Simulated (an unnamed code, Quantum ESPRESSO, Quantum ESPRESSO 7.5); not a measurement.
**F-SiC-F chair, 1 layer in a field-effect set-up**

How rigid are the bands of F-SiC-F chair, 1 layer under field-effect doping?

Main program and level: Quantum ESPRESSO 7.5; plane-wave DFT, PBE, GBRV ultrasoft pseudopotentials (geometry by the unnamed code with PAW datasets; geometry under PBE).

### 1. Starting point

The cell holds 4 atoms: 2 F, 1 C and 1 Si. Its edges and angles: a = 3.086 Å, b = 3.086 Å, c = 25.633 Å, α = 90.0°, β = 90.0°, γ = 120.0°. Vacuum lies along c.

This sheet is a model structure: its symmetry is held, and its stability is not tested here.

### 2. Geometry from the unnamed code

A relaxation in the unnamed code fixes the structure of this slab for the runs on it.

input.yaml

```yaml
crystal:
  lattice:
    - [3.0855, 0.0, 0.0]
    - [-1.54275, 2.6721213834, 0.0]
    - [0.0, 0.0, 25.6333333333]
  atoms:
    - { symbol: F, position: [0.6666666667, 0.3333333333, 0.4291287386] }
    - { symbol: C, position: [0.6666666667, 0.3333333333, 0.4810143043] }
    - { symbol: Si, position: [0.3333333333, 0.6666666667, 0.5053315995] }
    - { symbol: F, position: [0.3333333333, 0.6666666667, 0.5708712614] }
kpoints:
  mp_grid: { grid: [12, 12, 1] }
hamiltonian:
  xc: pbe
scf:
  occupations: { method: fermi_dirac, width: 0.05 }
  convergence: { dr2_threshold: 1.0e-08 }
efield:
  axis: 3
  dipole_correction: true
  ramp_position: 0.97
  ramp_width: 0.04
relax:
  f_tol: 0.01
  cell: { fix: [c, alpha, beta] }
output:
  write_potential: true
  write_density: true
  volumetric_format: npy
```

The run is started by

```sh
dft run input.yaml --threads 4 --pin off --max-ram 8192MiB --backend cpu --events-out ev --progress --plain --runs-dir out
```

Numbers of over 12 decimals in the logs are rounded to 6 here.

The program printed:

```text
Warning: relax.cell: scf.convergence.dr2_threshold = 1e-8 eV is looser than the 4e-10 eV advised for a relaxation that steers and ends on the stress (1e-10 eV for each atom of the cell: 4). What an SCF threshold leaves in a stress goes as its square root, and in the free energy as the threshold itself, and one threshold admits the most on a small cell: [figures from the program's tests cut] Set scf.convergence.dr2_threshold to 4e-10 eV or tighter. The threshold is an SCF's pass mark: one that does not reach it within its budget of iterations ends unconverged, or closes short of it on a stop that the run arms, and scf.convergence.dr2_threshold's page says what that costs each kind of run
Engine: dft, aarch64-unknown-linux-gnu
Pseudopotentials: kind: paw
Pseudopotential: F, paw, valence charge 7, recommended cutoff 420 eV (normal), F.paw
Pseudopotential: C, paw, valence charge 4, recommended cutoff 420 eV (normal), C.paw
Pseudopotential: Si, paw, valence charge 4, recommended cutoff 420 eV (normal), Si.paw
Functional definition: PBE
  parameter kappa = 0.804
  parameter beta = 0.066725
  exchange = pbe_x(kappa = kappa, mu = beta*pi^2/3)
  correlation = pbe_c(beta = beta)
Crystal: 4 atoms, lattice volume = 211.342 Å³
Basis set: ecut = 420 eV, 4129 PW (Γ), exchange–correlation on 48×48×360 points (8 copies of the dense FFT grid, shifted against one another)
Bands: 15, of which v1, the nominal top of the filled ones, is band 11 counted from 1 (10 counted from 0)
Symmetry: 6 space group operations
Space group: P3m1 (ITA 156), of the structure as read, at distance tolerance 6.0e-5 Å
k-points: 19 of 144 (time reversal used)
Non-local potential: F, projectors of the file, l = 0: 2, l = 1: 2, l = 2: 1
Non-local potential: C, projectors of the file, l = 0: 2, l = 1: 2, l = 2: 1
Non-local potential: Si, projectors of the file, l = 0: 2, l = 1: 2, l = 2: 2
PAW form: soft (Blöchl's): semilocal exchange-correlation on the pseudo side does not see the compensation charge
PAW one-centre angular grid: F, 110 points (default); XC on 64 Gauss nodes
PAW one-centre angular grid: C, 110 points (default); XC on 64 Gauss nodes
PAW one-centre angular grid: Si, 110 points (default); XC on 64 Gauss nodes
Initial density: superposition of atomic densities (neutral atoms: chi_scale 0, normalization atom), corrected by the library's trained network
Initial wavefunctions: pseudopotential atomic-orbital guess
Functional: x = pbe(κ = 0.804, μ = 0.219515), c = pbe(β = 0.066725)
SCF iter   1: F=—  HF=-2502.925581 eV  |F-HF|=—  |Δ(HF+E_count)|=         —  Δρ=4.86e-3  dr2=1.52e-1  ethr=1.77e-3  p=-0.123 e·Å  D=-1.05e-1 V/Å  ΔV_dip=2.69 eV  dr2_dipole=1.90e-2  V_vac-E_F(+/−)=7.22/4.53 eV  ⟨swp⟩=8.9  Hψ=2193  notcnv=0
efield: sawtooth ramp at fractional position 0.9700 (set: `efield.ramp_position`, or a place that a band, a saddle search or an elastic batch's reference lends), width 0.0400; the density the first Hamiltonian is built on has a dipole p = -0.123 e·Å; the dipole correction subtracts the counter field D = -1.05e-1 V/Å, which shifts the + side's vacuum level by +2.69 eV against the − side's; the planar-averaged density in the ramp window peaks in size at 3.7e-6 e/Å³
preconditioner: auto → none  [insulator: Δε(μ)=1.747 eV  Ē_g=13.913 eV  σ=0.050 eV  W_gap=1.00  n_scr=14 (ndim 8)  ℏωp=11.4 eV  f_vac=0.755  D(μ)=0.00/eV (n_scr^D=0)  ε∞_Penn≈1.7]
SCF iter   2: F=—  HF=-2502.934535 eV  |F-HF|=—  |Δ(HF+E_count)|=   8.95e-3  Δρ=8.06e-3  dr2=2.20e-1  ethr=6.90e-4  p=-0.017 e·Å  D=-1.48e-2 V/Å  ΔV_dip=0.38 eV  dr2_dipole=2.38e-2  V_vac-E_F(+/−)=6.27/5.89 eV  ⟨swp⟩=4.4  Hψ=798  notcnv=0
SCF iter   3: F=—  HF=-2502.885680 eV  |F-HF|=—  |Δ(HF+E_count)|=   4.89e-2  Δρ=1.91e-3  dr2=4.11e-3  ethr=6.90e-4  p=-0.066 e·Å  D=-5.68e-2 V/Å  ΔV_dip=1.46 eV  dr2_dipole=4.21e-5  V_vac-E_F(+/−)=6.89/5.43 eV  ⟨swp⟩=3.4  Hψ=634  notcnv=0
SCF iter   4: F=—  HF=-2502.886017 eV  |F-HF|=—  |Δ(HF+E_count)|=   3.37e-4  Δρ=7.94e-4  dr2=8.89e-4  ethr=1.87e-5  p=-0.065 e·Å  D=-5.54e-2 V/Å  ΔV_dip=1.42 eV  dr2_dipole=1.02e-5  V_vac-E_F(+/−)=6.96/5.54 eV  ⟨swp⟩=2.2  Hψ=587  notcnv=0
SCF iter   5: F=—  HF=-2502.886146 eV  |F-HF|=—  |Δ(HF+E_count)|=   1.29e-4  Δρ=1.87e-4  dr2=3.66e-5  ethr=4.04e-6  p=-0.065 e·Å  D=-5.55e-2 V/Å  ΔV_dip=1.42 eV  dr2_dipole=1.89e-7  V_vac-E_F(+/−)=7.03/5.61 eV  ⟨swp⟩=2.8  Hψ=519  notcnv=0
SCF iter   6: F=—  HF=-2502.886373 eV  |F-HF|=—  |Δ(HF+E_count)|=   2.27e-4  Δρ=4.06e-5  dr2=1.53e-6  ethr=1.66e-7  p=-0.065 e·Å  D=-5.56e-2 V/Å  ΔV_dip=1.43 eV  dr2_dipole=6.59e-9  V_vac-E_F(+/−)=7.04/5.61 eV  ⟨swp⟩=2.2  Hψ=525  notcnv=0
SCF iter   7: F=—  HF=-2502.886402 eV  |F-HF|=—  |Δ(HF+E_count)|=   2.91e-5  Δρ=1.21e-5  dr2=1.21e-7  ethr=6.97e-9  p=-0.065 e·Å  D=-5.57e-2 V/Å  ΔV_dip=1.43 eV  dr2_dipole=1.26e-9  V_vac-E_F(+/−)=7.04/5.61 eV  ⟨swp⟩=2.1  Hψ=540  notcnv=0
SCF iter   8: F=-2502.886403 eV  HF=-2502.886403 eV  |F-HF|=2.74e-9  |Δ(HF+E_count)|=   3.80e-7  Δρ=1.80e-6  dr2=5.18e-9  ethr=4.55e-11  p=-0.065 e·Å  D=-5.56e-2 V/Å  ΔV_dip=1.43 eV  dr2_dipole=1.71e-11  V_vac-E_F(+/−)=7.04/5.61 eV  ⟨swp⟩=8.4  Hψ=2245  notcnv=0
SCF 1 converged in 8 iterations: F = -2502.886403 eV  dr2 = 5.18e-9
  greatest PAW one-centre occupation: 0.933 electrons in one spin orbital (limit 2), on the F atom at site 0 (counted from 0), in its partial waves of l = 0
relax step   1: F+E_penalty+E_count = -2502.88640277 eV  Δ(F+E_penalty+E_count) = +0.000e0 eV  max|allowed force component| = 3.780e0 eV/Å  Δτ_max = 0.0000 Å  P = +1.446 GPa  Ω = 211.342 Å³  fix = [c, alpha, beta]  reactions: c +1.109 GPa  (8 SCF iters, accepted)
Crystal: 4 atoms, lattice volume = 217.278 Å³
Basis set: ecut = 420 eV, 4201 PW (Γ), exchange–correlation on 48×48×360 points (8 copies of the dense FFT grid, shifted against one another)
Initial density: handed on by an earlier stage of this run
Initial wavefunctions: those handed on with the density
iter 1 solved again at ethr=2.08e-4 eV; its pass at ethr=3.10e-3 eV (dr2=4.57e-2 eV) is discarded
SCF iter   1: F=—  HF=-2503.128205 eV  |F-HF|=—  |Δ(HF+E_count)|=         —  Δρ=5.33e-3  dr2=4.67e-2  ethr=2.08e-4  p=-0.067 e·Å  D=-5.56e-2 V/Å  ΔV_dip=1.43 eV  dr2_dipole=2.22e-3  V_vac-E_F(+/−)=7.00/5.58 eV  ⟨swp⟩=1.8  Hψ=2198  notcnv=0
[...]
relax step   6: F+E_penalty+E_count = -2503.19203584 eV  Δ(F+E_penalty+E_count) = -1.542e-5 eV  max|allowed force component| = 6.840e-4 eV/Å  Δτ_max = 0.0006 Å  P = -0.006 GPa  Ω = 221.639 Å³  energy of the carried Pulay correction = -9.047e-3 eV  fix = [c, alpha, beta]  reactions: c -0.016 GPa  (5 SCF iters, accepted)
[...]
relax step   7: F+E_penalty+E_count = -2503.20686307 eV  Δ(F+E_penalty+E_count) = -1.483e-2 eV  max|allowed force component| = 1.578e-3 eV/Å  Δτ_max = 0.0000 Å  P = +0.112 GPa  Ω = 221.639 Å³  fix = [c, alpha, beta]  reactions: c +0.004 GPa  stress off target by 1.67e-1 GPa on what of the cell is left free  SCF on the basis re-selected at this cell (its energy is not comparable with the rows above)  (6 SCF iters)
[...]
relax step   8: F+E_penalty+E_count = -2503.20649528 eV  Δ(F+E_penalty+E_count) = +3.678e-4 eV  max|allowed force component| = 5.028e-3 eV/Å  Δτ_max = 0.0008 Å  P = +0.027 GPa  Ω = 222.666 Å³  energy of the carried Pulay correction = -1.007e-3 eV  fix = [c, alpha, beta]  reactions: c +0.012 GPa  (7 SCF iters, accepted)
iter 1 solved again at ethr=3.42e-7 eV; its pass at ethr=3.10e-3 eV (dr2=7.52e-5 eV) is discarded
SCF iter   1: F=—  HF=-2503.207051 eV  |F-HF|=—  |Δ(HF+E_count)|=         —  Δρ=3.37e-5  dr2=2.26e-7  ethr=3.42e-7  p=-0.004 e·Å  D=-3.24e-3 V/Å  ΔV_dip=0.08 eV  dr2_dipole=2.68e-10  V_vac-E_F(+/−)=6.57/6.48 eV  ⟨swp⟩=3.4  Hψ=3034  notcnv=0
efield: sawtooth ramp at fractional position 0.9700 (set: `efield.ramp_position`, or a place that a band, a saddle search or an elastic batch's reference lends), width 0.0400; the density the first Hamiltonian is built on has a dipole p = -0.004 e·Å; the dipole correction subtracts the counter field D = -3.24e-3 V/Å, which shifts the + side's vacuum level by +0.08 eV against the − side's; the planar-averaged density in the ramp window peaks in size at 6.7e-6 e/Å³
preconditioner: auto → none  [insulator: Δε(μ)=1.951 eV  Ē_g=12.071 eV  σ=0.050 eV  W_gap=1.00  n_scr=14 (ndim 8)  ℏωp=10.6 eV  f_vac=0.760  D(μ)=0.00/eV (n_scr^D=0)  ε∞_Penn≈1.8]
SCF iter   2: F=—  HF=-2503.207391 eV  |F-HF|=—  |Δ(HF+E_count)|=   3.40e-4  Δρ=1.57e-5  dr2=7.47e-8  ethr=1.03e-9  p=-0.004 e·Å  D=-3.23e-3 V/Å  ΔV_dip=0.08 eV  dr2_dipole=2.10e-9  V_vac-E_F(+/−)=6.57/6.48 eV  ⟨swp⟩=3.4  Hψ=642  notcnv=0
SCF iter   3: F=—  HF=-2503.207458 eV  |F-HF|=—  |Δ(HF+E_count)|=   6.67e-5  Δρ=8.15e-6  dr2=6.49e-8  ethr=3.40e-10  p=-0.004 e·Å  D=-3.26e-3 V/Å  ΔV_dip=0.08 eV  dr2_dipole=5.59e-9  V_vac-E_F(+/−)=6.57/6.48 eV  ⟨swp⟩=2.4  Hψ=478  notcnv=0
iter 4 met the thresholds in force, and the SCF goes on: an eigenvalue changes by 9.96 meV, over its tolerance of 3.16 meV (output.eigenvalues, Limitations)
SCF iter   4: F=-2503.207488 eV  HF=-2503.207481 eV  |F-HF|=6.79e-6  |Δ(HF+E_count)|=   2.36e-5  Δρ=2.70e-6  dr2=9.20e-9  ethr=4.55e-11  p=-0.004 e·Å  D=-3.24e-3 V/Å  ΔV_dip=0.08 eV  dr2_dipole=9.69e-10  V_vac-E_F(+/−)=6.57/6.48 eV  ⟨swp⟩=12.8  Hψ=2556  notcnv=0
SCF iter   5: F=-2503.207488 eV  HF=-2503.207487 eV  |F-HF|=1.04e-6  |Δ(HF+E_count)|=   5.76e-6  Δρ=7.53e-7  dr2=4.61e-10  ethr=4.18e-11  p=-0.004 e·Å  D=-3.24e-3 V/Å  ΔV_dip=0.08 eV  dr2_dipole=4.35e-13  V_vac-E_F(+/−)=6.57/6.48 eV  ⟨swp⟩=9.5  Hψ=2153  notcnv=0
SCF 9 converged in 5 iterations: F = -2503.207488 eV  dr2 = 4.61e-10
relax step   9: F+E_penalty+E_count = -2503.20748824 eV  Δ(F+E_penalty+E_count) = -9.930e-4 eV  max|allowed force component| = 5.113e-3 eV/Å  Δτ_max = 0.0000 Å  P = +0.030 GPa  Ω = 222.666 Å³  fix = [c, alpha, beta]  reactions: c +0.011 GPa  stress off target by 3.96e-2 GPa on what of the cell is left free  SCF on the basis re-selected at this cell (its energy is not comparable with the rows above)  (5 SCF iters)
basis re-selected at this cell: Δ(F+E_penalty+E_count) = -9.930e-4 eV, ΔP = +0.003 GPa vs the last step (what re-selecting the basis moved, of the pressure what is left beyond the Pulay correction that the steps carried, after the strain that the cell walked since its last selection, with what the two solves' SCF thresholds leave and, on support functions, any second-order correction that the steps lacked; it is no m [...]
WARN: The output density's exchange-correlation potential varies sharply where the density is thin. Do not read a vacuum level from v_tot or v_xc, or from such a field of the output density. On a cell that repeats whose density bears no net charge and no dipole along the vacuum's axis use v_es (v_loc + v_h of the components); under efield.dipole_correction with no amplitude use v_es + v_field, which holds any externa [...]
SCF converged after 5 iterations
an eigenvalue changed by more than its tolerance at an iteration that met the thresholds in force, so the SCF went on 1 time: the last check found none over its tolerance
Free energy (F): -2503.207488 eV
Harris-Foulkes:  -2503.207487 eV  (|F-HF|=1.04e-6)
Internal energy: -2503.207488 eV  (E = F + TS)
E sigma→0 (E₀):  -2503.207488 eV
Fermi energy:    -4.025949 eV
Dipole field:    D = -0.003244 V/Å  (p = -0.003992 e·Å, saw-weighted, corrected)
Work function:   Φ+ = 6.5665 eV   Φ− = 6.4834 eV
Levels:          The Fermi level and band energies are counted from a zero that moves with the ramp; work functions are not
--- Per-component energies (eV) ---
  E_band       = -303.583183
  E_kinetic    = 544.442886
  E_local      = -15145.094939  (includes V_loc(G=0)·N_el)
  E_nonlocal   = 198.018848
  E_hartree    = 7274.972671
  E_xc         = -262.492901
  E_vxc        = -310.398689  (∫ρ·V_xc dr)
  E_paw        = -1012.432999  (= ΣΔE_a)
  E_vpaw       = -140.513942  (= ΣTr[D̂ρ^β])
  E_aug_tail   = 0.004132  (compensation charges beyond the density's cutoff)
  E_efield     = 0.000006  (sawtooth field / dipole correction)
  E_vefield    = 0.012880  (∫n·V_field dr)
  E_ewald      = 5899.374809
  E_smearing   = -0.000000  (= −TS)
  E_closure    = 0.000000  (closes the sum)
  Σ components = -2503.207488   (vs F -2503.207488, Δ=0.00e0)
--- Forces (eV/Å), atoms counted from 1 ---
  atom   1  F     -0.00000000     0.00000000    -0.00512750
  atom   2  C      0.00000000    -0.00000000     0.00053714
  atom   3  Si     0.00000000     0.00000000     0.00111591
  atom   4  F      0.00000000     0.00000000     0.00341591
  max |Σ_I F_I| component: 5.85e-5 eV/Å
--- Stress (GPa, compression-positive) ---
        0.039632       0.000000      -0.000000
       -0.000000       0.039632      -0.000000
       -0.000000      -0.000000       0.011320
  P = ⅓ Tr σ = 0.0302 GPa (0.302 kbar)
--- Band table (eV; the first three rows and the last of 19) ---
  k-point 0: bands = [... 7 lower, -9.0457, -9.0457, -5.0269, -5.0269, -3.0763, 0.6541, 2.0969, 2.3006]
  k-point 1: bands = [... 7 lower, -9.0859, -9.0562, -5.4230, -5.1238, -2.8186, 0.8762, 2.0535, 2.2737]
  k-point 2: bands = [... 7 lower, -9.1925, -9.0878, -6.2307, -5.3569, -2.3039, 0.9865, 2.0446, 2.7605]
  k-point 18: bands = [... 7 lower, -9.8133, -9.2034, -7.8658, -7.4542, 1.2580, 2.1207, 2.5638, 4.0116]
--- Relaxed structure (7 steps of the walk, 7 accepted, 2 SCFs on fresh bases) ---
  F+E_penalty+E_count = -2503.20748824 eV   max|allowed force component| = 5.113e-3 eV/Å   (the final SCF, on the basis selected at the relaxed cell)
  cell:  # Å, volume = 222.6656 Å³
    - [3.167078, 0.0, 0]
    - [-1.583539, 2.742770, 0]
    - [0, 0, 25.6333333333]
  atoms:
    - { symbol: F, position: [0.666667, 0.333333, 0.427892] }
    - { symbol: C, position: [0.666667, 0.333333, 0.483854] }
    - { symbol: Si, position: [0.333333, 0.666667, 0.506040] }
    - { symbol: F, position: [0.333333, 0.666667, 0.568559] }
```

Wall time 12 s (4 threads of Arm Neoverse V2, shared host); peak memory 0.48 GiB.

Relaxation path:

```csv
step,energy less that of the first step (eV),largest force component (eV/Å),pressure (GPa),volume (Å³)
1,0.0000,3.7796,1.45,211.34
2,-0.2265,1.6813,0.40,217.28
3,-0.2994,0.4873,0.21,222.57
4,-0.3050,0.1620,-0.03,221.67
5,-0.3056,0.0188,-0.01,221.65
6,-0.3056,0.0007,-0.01,221.64
7*,-0.3205,0.0016,0.11,221.64
8,-0.3201,0.0050,0.03,222.67
9*,-0.3211,0.0051,0.03,222.67
```

Relaxation steps marked * repeat the geometry before them on a plane-wave basis chosen anew for their cell, so energy and pressure can jump there.

Forces are held to the 6 operations that the run works with; a distortion that breaks them can't arise in this run.

```csv
cell as run,before,after,change
a (Å),3.086,3.167,+2.6 %
b (Å),3.086,3.167,+2.6 %
```

The atoms that moved most (Å, along periodic axes as changes of fractional coordinates times the final cell, across vacuum about the mean position):

```csv
atom,dx,dy,dz,length
C2,0.000,0.000,0.073,0.073
F4,0.000,0.000,-0.059,0.059
F1,0.000,0.000,-0.032,0.032
Si3,0.000,0.000,0.018,0.018
```

Final coordinates:

```xyz
4
Lattice="3.1671 0.0000 0.0000 -1.5835 2.7428 0.0000 0.0000 0.0000 25.6333" Properties=species:S:1:pos:R:3
F     1.5835    0.9143   10.9683
C     1.5835    0.9143   12.4028
Si    0.0000    1.8285   12.9715
F     0.0000    1.8285   14.5741
```

Read from the output:

| Item | Value |
| --- | --- |
| free energy | -2503.2075 eV |
| Fermi energy | -4.026 eV |
| gap by band count | 1.951 eV |
| symmetry operations | 6 |
| dipole along the normal | -0.003992 e·Å |
| vacuum level at the upper face over a Fermi level inside the gap | 6.567 eV |
| vacuum level at the lower face over a Fermi level inside the gap | 6.483 eV |

[end of part 1 of 7]

[Logs are printed without paths, hosts, clocks, repeated set-up lines and the standing remarks that a program may print on its own settings, such as how far it seeks lower states.]

[Hosts, paths, dates, database ids (printed as entryN), source tags and the programs' standing remarks are cut or masked in the printed files.]

[Maps of the electrostatic potential energy from the unnamed code leave out the sawtooth potential of an applied field or a dipole correction, so their vacuum need not be flat; planar profiles and work functions include it.]
